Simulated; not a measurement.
# Quasiparticle gap of GaS/GaS (GaSe type multilayer), part 2 of 2

How far does one-shot GW move the PBE gap of GaS/GaS (GaSe type multilayer)?

PBE, then G0W0 on it, plane waves, PAW. Known limits of the many-body steps: finite bands, screening cutoff and k mesh; no spin-orbit coupling in G0W0; d shells not analysed; screening cutoff under 40 eV in some runs.

So far. Step 2 (Bands along the symmetry lines): Over mesh and path the gap is 2.079 eV, from k = (0.100, 0.000, 0.000) to k = (0.500, 0.000, 0.000). The least direct gap found is 2.196 eV, at k = Γ. On the 6×6×1 mesh alone the same run gives 2.108 eV, so that mesh misses an edge of PBE: 2.108 − 2.079 = +0.029 eV. The program's warnings for this run: xc potential rough in thin density.

### Step 4. Spin-orbit coupling in PBE

This run has two-component orbitals with spin-orbit coupling.

This step: DFT, PBE with spin-orbit coupling, plane waves, PAW; PAW set soft_1.

File input.yaml:

```yaml
crystal:
  lattice:
    - [3.592628867, 0.0, 0.0]
    - [-1.7963144335, 3.1113078652, 0.0]
    - [0.0, 0.0, 47.9]
  atoms:
    - { symbol: Ga, position: [0.3333333333, 0.6666666667, 0.444875124] }
    - { symbol: Ga, position: [0.3333333333, 0.6666666667, 0.393736938] }
    - { symbol: S, position: [0.6666666667, 0.3333333333, 0.467582251] }
    - { symbol: S, position: [0.6666666667, 0.3333333333, 0.3709468182] }
    - { symbol: Ga, position: [0.6666666667, 0.3333333333, 0.606263062] }
    - { symbol: Ga, position: [0.6666666667, 0.3333333333, 0.555124876] }
    - { symbol: S, position: [0.3333333333, 0.6666666667, 0.6290531818] }
    - { symbol: S, position: [0.3333333333, 0.6666666667, 0.532417749] }
  periodic: [true, true, false]
kpoints:
  mp_grid: { grid: [6, 6, 1] }
  band_path:
    path:
      - [0.0, 0.0, 0.0]
      - [0.5, 0.0, 0.0]
      - [0.3333333333, 0.3333333333, 0.0]
      - [0.1, 0.0, 0.0]
    npoints: 1
hamiltonian:
  xc: pbe
  pseudopotentials: { kind: paw_fr, paw: { folder: soft_1 } }
scf:
  occupations: { method: fixed }
  n_extra_bands: 12
magnetization:
  noncollinear: true
  spin_orbit: true
output:
  eigenvalues: true
```

On the command line:

```sh
$ dft run input.yaml --threads 3 --pin off --max-ram 92160MiB --backend cuda --events-out ev --progress --plain --runs-dir out --devices 1 --max-vram 13GiB
```

Numbers of over 12 decimals in the logs are rounded to 6 here.

Output:

```text
[...]
GPUs: using 1 of 1 available (devices: 1).
[...]
non-collinear run that drives no moment, with spin-orbit: no starting moment large enough to seed its density (crystal.atoms[].spin), no starting occupations that ask for one, no magnetisation constraint and no magnetic field, so the semilocal B_xc is pinned to zero
[...]
GPU FFT provider: cuFFT
GPU libraries: cuBLAS 13.8.2, cuFFT 12.4.0, cuSOLVER 12.3.4
Crystal: 8 atoms, lattice volume = 535.415 Å³
Basis set: ecut = 420 eV, 10265 PW (Γ)
Bands: 88, of which v1, the nominal top of the filled ones, is band 76 counted from 1 (75 counted from 0)
Symmetry: 12 space group operations + 12 with time reversal
[...]
k-points: 7 of 36
Projection manifold: j_resolved (fully-relativistic pseudo-atomic orbitals)
[...]
GPU buffer pool allocated for 202500 grid points (all kernels)
[...]
SCF iter   1: F=—  HF=-18746.733064 eV  |F-HF|=—  |Δ(HF+E_count)|=         —  Δρ=2.49e-2  dr2=3.76e0  dr2_m=0.00e0 (ungated)  ethr=3.10e-3  |M|=0.00e0 ∫|m|=0.00e0 μB  |m|>n=0.0e0 m-floor=0.0e0 τ_xc=0.0e0  β_m=0.30  ⟨swp⟩=7.1  Hψ=1693  notcnv=0  defer=46
[...]
spin=Noncollinear: Resta preconditioning applied to the charge; magnetization (m_x, m_y, m_z) channels mix plain (no charge-response kernel on spin).
SCF iter   2: F=—  HF=-18746.005382 eV  |F-HF|=—  |Δ(HF+E_count)|=   7.28e-1  Δρ=1.64e-2  dr2=1.15e0  dr2_m=0.00e0 (ungated)  ethr=3.10e-3  |M|=0.00e0 ∫|m|=0.00e0 μB  |m|>n=0.0e0 m-floor=0.0e0 τ_xc=0.0e0  β_m=0.46  ⟨swp⟩=2.9  Hψ=467  notcnv=0  defer=46
[...]
SCF iter  11: F=-18745.874207 eV  HF=-18745.874207 eV  |F-HF|=6.58e-9  |Δ(HF+E_count)|=   1.57e-8  Δρ=1.44e-6  dr2=9.54e-9  dr2_m=0.00e0 (ungated)  ethr=1.32e-10  |M|=0.00e0 ∫|m|=0.00e0 μB  |m|>n=0.0e0 m-floor=0.0e0 τ_xc=0.0e0  ⟨swp⟩=22.3  Hψ=1954  notcnv=0
SCF 1 converged in 11 iterations: F = -18745.874207 eV  dr2 = 9.54e-9
[...]
concurrent solve slots: 2 of 3 are kept, ahead of what memory takes: no pass of the eigensolver takes more rounds on 2
[...]
SCF converged after 11 iterations
Magnetization: |M| = 0.0000 μB,  M = (+0.0000, +0.0000, +0.0000) μB
Absolute magnetization: 0.0000 μB (∫|m|)
  site 0: m = (+0.0000, +0.0000, +0.0000) μB, |m| = 0.0000 μB  (R = 0.97 Å)
  site 1: m = (+0.0000, +0.0000, +0.0000) μB, |m| = 0.0000 μB  (R = 0.97 Å)
  site 2: m = (+0.0000, +0.0000, +0.0000) μB, |m| = 0.0000 μB  (R = 0.97 Å)
  site 3: m = (+0.0000, +0.0000, +0.0000) μB, |m| = 0.0000 μB  (R = 0.97 Å)
  site 4: m = (+0.0000, +0.0000, +0.0000) μB, |m| = 0.0000 μB  (R = 0.97 Å)
  site 5: m = (+0.0000, +0.0000, +0.0000) μB, |m| = 0.0000 μB  (R = 0.97 Å)
  site 6: m = (+0.0000, +0.0000, +0.0000) μB, |m| = 0.0000 μB  (R = 0.97 Å)
  site 7: m = (+0.0000, +0.0000, +0.0000) μB, |m| = 0.0000 μB  (R = 0.97 Å)
Free energy (F): -18745.874207 eV
[...]
Internal energy: -18745.874207 eV  (E = F + TS)
E sigma→0 (E₀):  -18745.874207 eV
Fermi energy:    -5.973274 eV
[...]
--- Band table (eV; the first three rows and the last of 7) ---
  k-point 0: bands = [... 72 lower, -6.6739, -6.6739, -5.9733, -5.9733, -3.7794, -3.7794, -3.4098, -3.4098, ... 8 higher]
  k-point 1: bands = [... 72 lower, -6.4363, -6.4363, -6.0019, -6.0019, -2.7704, -2.7704, -2.6494, -2.6494, ... 8 higher]
  k-point 2: bands = [... 72 lower, -6.7334, -6.7334, -6.6831, -6.6831, -3.6347, -3.6347, -3.3630, -3.3630, ... 8 higher]
  k-point 6: bands = [... 72 lower, -7.5424, -7.5424, -7.5226, -7.5226, -3.6708, -3.6708, -3.4063, -3.4063, ... 8 higher]
```

Wall time 14 s (1 × NVIDIA H100 80GB HBM3 (shared by 6 runs) with 3 threads of AMD EPYC 7R13 (Zen 3), shared host); peak memory 1.1 GiB; 21 s of CPU time.

This step gave:

| Property | Result |
| --- | --- |
| gap | 2.078 eV |
| valence top at | k = (0.100, 0.000, 0.000) |
| conduction bottom at | M |
| least direct gap | 2.194 eV |
| cell height | 47.9 Å |
| thickness between outer atoms | 12.36 Å |
| ionisation potential (top face) | 5.946 eV |
| electron affinity (top face) | 3.867 eV |

Over mesh and listed points the gap is 2.078 eV, from k = (0.100, 0.000, 0.000) to k = (0.500, 0.000, 0.000). The least direct gap found is 2.194 eV, at k = Γ. On the 6×6×1 mesh alone the same run gives 2.106 eV, so that mesh misses an edge of PBE+SOC: 2.106 − 2.078 = +0.028 eV. PBE+SOC against PBE: 2.078 − 2.079 = −0.001 eV, with the same mesh, set of files (read in its fully relativistic form for the spin-orbit run) and cutoff, and both edges at the same k points. The spin-orbit run sees mesh and listed points alone, so its gap is an upper bound: the coupling can move an edge off these points, and the change over the zone, its sign included where it is small, is not known.

### Step 5. Side by side

Each gap is the least one over the points named; times are wall times on shared hosts, not benchmarks. A G0W0 time includes the run's own self-consistent start. Runs with listed points see these and the mesh alone, so an edge that moves elsewhere is missed. Rows marked * are further runs, not shown as steps, whose inputs differ from the G0W0 step on the same start in the columns given; solver thresholds can differ too. Symmetry makes (0.500, 0.000, 0.000) and (0.000, -0.500, 0.000) one point.

```csv
level,mesh,"files, cutoff","bands summed, screening",points,gap (eV),valence top,conduction bottom,least direct gap (eV),time
PBE,6×6×1,"soft_1 PAW, 420 eV",-,mesh and path,2.079,"(0.100, 0.000, 0.000)","(0.500, 0.000, 0.000)",2.196,6.8 s
PBE+SOC,6×6×1,"soft_1 PAW, 420 eV",-,mesh and listed points,2.078,"(0.100, 0.000, 0.000)","(0.500, 0.000, 0.000)",2.194,14 s
G0W0@PBE*,6×6×1,"soft_1 PAW, 420 eV","322, 38 eV",all 7 irreducible mesh points,2.977,Γ,"(0.000, -0.500, 0.000)",3.496,29 s
G0W0@PBE,6×6×1,"soft_1 PAW, 420 eV","750, 70 eV",6 of 7 irreducible mesh points,3.098,Γ,"(0.000, -0.500, 0.000)",3.525,55 s
```

### Step 6. Outcome

```
PBE gap over mesh and path                       : 2.079 eV, from k = (0.100, 0.000, 0.000) to k = (0.500, 0.000, 0.000)
G0W0@PBE gap over 6 of 7 irreducible mesh points : 3.098 eV, from k = Γ to k = (0.000, -0.500, 0.000)
PBE+SOC gap over mesh and listed points          : 2.078 eV
GW settings                                      : 6×6×1 mesh, 712 empty bands, screening to 70 eV, PAW set soft_1 files
known limits                                     : finite bands, screening cutoff and k mesh; no spin-orbit coupling in G0W0; d shells not analysed; screening cutoff under 40 eV in some runs
```

What this shows: Over 6 of 7 irreducible mesh points the G0W0 gap is 3.098 eV, from k = Γ to k = (0.000, -0.500, 0.000). The PBE gap of this run on the mesh is 2.108 eV. The two states that bound the G0W0 gap lie that far apart at the start, so the correction of the gap is 3.098 − 2.108 = +0.990 eV. The valence state moves by −6.553 − (−5.976) = −0.577 eV and the conduction state by −3.455 − (−3.868) = +0.413 eV, on the run's own scale; with 322 bands the edge states move by −0.296 and +0.573 eV, so the split between the edges depends on the bands and cutoff. Over mesh and path, PBE puts the valence top at k = (0.100, 0.000, 0.000), where no G0W0 correction was computed. The G0W0 gap over the whole zone is therefore not known from this run; at its settings it can only be equal to or under the 3.098 eV found, and no correction is carried over from another point. For the start itself the gap is 2.079 eV over mesh and path and 2.108 eV on the mesh of the G0W0 run. From 322 bands and 38 eV to 750 bands and 70 eV the gap moves by 3.098 − 2.977 = +0.121 eV; bands and screening cutoff rise together, so their parts are not told apart. Two runs can't test a law of convergence, so the limit is not known. PBE+SOC against PBE: 2.078 − 2.079 = −0.001 eV, with the same mesh, set of files (read in its fully relativistic form for the spin-orbit run) and cutoff, and both edges at the same k points. The spin-orbit run sees mesh and listed points alone, so its gap is an upper bound: the coupling can move an edge off these points, and the change over the zone, its sign included where it is small, is not known. What spin-orbit coupling does to the G0W0 levels was not computed, so no sum with the G0W0 gap is formed. The G0W0 runs are scalar-relativistic. One-shot GW is known to converge slowly in bands for compounds with shallow d shells. The cell holds Ga; the filling of the d shell and its place against the gap were not analysed here. No pair of G0W0 runs that differ in the mesh alone is shown (6×6×1 is a supercell whose nearest images lie 22 Å apart), so the error from the mesh is not known here. G0W0 is shown with one set of atomic data (soft_1 PAW), so the error from the files is not known here. A screening cutoff under 40 eV is crude: G0W0@PBE with 322 bands at 38 eV.

[Paths, hosts, dates, memory and timing lines, banners, echoed tables and standing remarks are left out of the program output.]

[Logs are printed without paths, hosts, clocks, repeated set-up lines and the standing remarks that a program may print on its own settings, such as how far it seeks lower states.]

[Runs of the session that timed out or met a known fault of the program may be left out.]

[Cells called generated may have been cut or substituted from an entry of the Crystallography Open Database or the Materials Project.]

[Hosts, paths, dates, database ids (printed as entryN), source tags and the programs' standing remarks are cut or masked in the printed files.]
